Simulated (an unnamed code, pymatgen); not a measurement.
## An unknown phase: cell and symmetry from its lines

Radiation: Mo Kα1 X-rays, λ = 0.7093 Å. One phase. Its formula is BeCd3.

The pattern is calculated, not measured: kinematic powder X-ray diffraction, neutral independent atoms without anomalous dispersion, Lorentz-polarisation factor of an unpolarised beam without monochromator (pymatgen; isotropic B of 0.45 Å² (Cd) and 0.85 Å² (Be)). Listed are lines of intensity 1 or more between 1° and 40°.

```tsv
2θ (°)	I
9.736	9.4
10.832	29.4
13.695	8.3
16.830	100.0
17.564	8.6
19.415	33.3
19.543	16.3
21.761	4.6
22.283	8.6
23.942	3.4
26.296	5.0
26.392	2.5
27.591	11.1
27.683	21.9
29.323	1.8
29.720	1.7
30.925	1.4
32.495	25.2
32.654	12.4
32.896	1.2
32.975	2.3
34.038	10.7
35.748	1.7
36.847	1.6
38.483	1.3
39.417	3.1
39.685	1.5
```

Find the lattice, the cell and the symmetry.

A cell with tetragonal axes accounts for every line: 1/d² = (h² + k²)/a² + l²/c². Least squares over the listed lines gives 1/a² = 0.056512 and 1/c² = 0.014313 Å⁻².

| 2θ (°) | 1/d² obs | hkl | 1/d² calc |
| --- | --- | --- | --- |
| 9.736 | 0.05725 | 002 | 0.05725 |
| 10.832 | 0.07083 | 101 | 0.07082 |
| 13.695 | 0.11302 | 110 | 0.11302 |
| 16.830 | 0.17027 | 112 | 0.17028 |
| 17.564 | 0.18533 | 103 | 0.18533 |
| 19.415 | 0.22605 | 200 | 0.22605 |
| 19.543 | 0.22901 | 004 | 0.22901 |
| 21.761 | 0.28329 | 202 | 0.28330 |
| 22.283 | 0.29687 | 211 | 0.29687 |
| 23.942 | 0.34205 | 114 | 0.34203 |
| 26.296 | 0.41137 | 213 | 0.41138 |
| 26.392 | 0.41433 | 105 | 0.41434 |
| 27.591 | 0.45209 | 220 | 0.45209 |
| 27.683 | 0.45505 | 204 | 0.45506 |

(The table shows the first 14 lines; the rest index alike.) Cell: a = 4.2066 Å, c = 8.3586 Å; volume 147.9 Å³.

All indices obey h+k+l=2n, so the lattice is body-centred (I). The space group sets no further condition on zones or rows. Absences alone leave I4, I-4, I4/m, I422, I4mm, I-4m2, I-42m and I4/mmm; intensities must choose among them.

In the model, 2 formula units of BeCd3 fill the cell, 18.5 Å³ a site, density 7.77 g/cm³.

The pattern was computed from this structure, BeCd₃, I4/mmm (no. 139):

```csv
site,atom,x,y,z
2b,Cd,1/2,1/2,0
4d,Cd,1/2,0,1/4
2a,Be,0,0,0
```

A made-up structure: cell and coordinates come from a r2SCAN relaxation of a made-up starting structure.

What the underlying runs cost (BeCd3), all on 4 threads of AMD EPYC 9B45 (Zen 5), shared host:

| program | run | level | atoms | k-mesh | cutoff | wall time |
| --- | --- | --- | --- | --- | --- | --- |
| pymatgen | X-ray powder pattern | – | – | – | – | 0.81 s |
| unnamed code | cell relaxation | r2SCAN | 4 | 9×9×9 | 500 eV | 12 s |

[Logs are printed without paths, hosts, clocks, repeated set-up lines and the standing remarks that a program may print on its own settings, such as how far it seeks lower states.]

[A formula made up here can match a known compound.]
